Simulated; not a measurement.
Some values are withheld and marked by numbers in brackets.

```json
{"subject": "Stack of In2S2 under alpha-Ga2Se3 ferroelectric layer, upper layer turned by 180° in a perpendicular field", "lattice_ang": [[3.8212, 0.0, -0.0], [-1.9106, 3.3093, -0.0], [0.0, 0.0, 33.2593]], "atoms": [["S", 0.3333, 0.6667, 0.2706], ["In", 1.0, 1.0, 0.3074], ["In", 1.0, 1.0, 0.3914], ["S", 0.3333, 0.6667, 0.4282], ["Se", 0.3333, 0.6667, 0.5396], ["Ga", 1.0, 1.0, 0.5739], ["Se", 1.0, 1.0, 0.6443], ["Ga", 0.6667, 0.3333, 0.692], ["Se", 0.3333, 0.6667, 0.7294]], "method": "plane-wave DFT, PBE-D3(BJ), built-in PAW (and 1 further level or step)", "program": "unnamed code", "settings_of_one_run": "cutoff 420 eV, 12×12×1 k-mesh, smearing width 0.02585 eV, 2 layers, PAW set soft 2", "cost": "4 runs, 15 min in all on 4 threads of AMD EPYC (Zen 3), shared host (the runs of this entry)", "notes": "The program’s warnings: xc potential rough in thin density. Semilocal functionals give gaps that are too small, and excitons are not included. Spin-orbit coupling is left out, which matters for the bands of elements this heavy.", "results": {"gap_without_field": "0.528 eV", "ionisation_energy_upper_face": "6.06 eV", "electron_affinity_upper_face": "5.53 eV", "step_between_the_vacuum_levels": "[1]", "equivalent_conductor_thickness_atoms_held": "15.2 Å"}}
```

```json
{"subject": "Stack of 1T-SnSe2 under 1T-ZnBr2, shifted by two thirds of the diagonal in a perpendicular field", "lattice_ang": [[3.7899, -0.0, 0.0], [-1.8949, 3.2821, 0.0], [0.0, 0.0, 27.9535]], "atoms": [["Se", 0.6667, 0.3333, 0.322], ["Sn", 0.0, 0.0, 0.3796], ["Se", 0.3333, 0.6667, 0.4373], ["Br", 0.3333, 0.6667, 0.5726], ["Zn", 0.6667, 0.3333, 0.6252], ["Br", 1.0, 1.0, 0.678]], "method": "plane-wave DFT, PBE-D3(BJ), built-in PAW (and 1 further level or step)", "program": "unnamed code", "settings_of_one_run": "cutoff 420 eV, 18×18×1 k-mesh, smearing width 0.02585 eV, 2 layers, PAW set soft 2", "cost": "4 runs, 8 min in all on 4 threads of AMD EPYC (Zen 3), shared host (the runs of this entry)", "notes": "The program’s warnings: xc potential rough in thin density. Semilocal functionals give gaps that are too small, and excitons are not included. Spin-orbit coupling is left out, which matters for the bands of elements this heavy.", "results": {"gap_without_field": "0.724 eV", "ionisation_energy_upper_face": "5.82 eV", "electron_affinity_upper_face": "5.10 eV", "step_between_the_vacuum_levels": "-0.0550 eV", "equivalent_conductor_thickness_atoms_held": "9.99 Å"}}
```

**Question.** What are the withheld values?

[1] step between the vacuum levels (In2S2 under alpha-Ga2Se3 ferroelectric layer, AA'): 1.08 eV. The two faces differ: the vacuum level above lies 1.08 eV higher than the one below.

[Logs are printed without paths, hosts, clocks, repeated set-up lines and the standing remarks that a program may print on its own settings, such as how far it seeks lower states.]

[Hosts, paths, dates, database ids (printed as entryN), source tags and the programs' standing remarks are cut or masked in the printed files.]

[Maps of the electrostatic potential energy from the program leave out the sawtooth potential of an applied field or a dipole correction, so their vacuum need not be flat; planar profiles and work functions include it.]
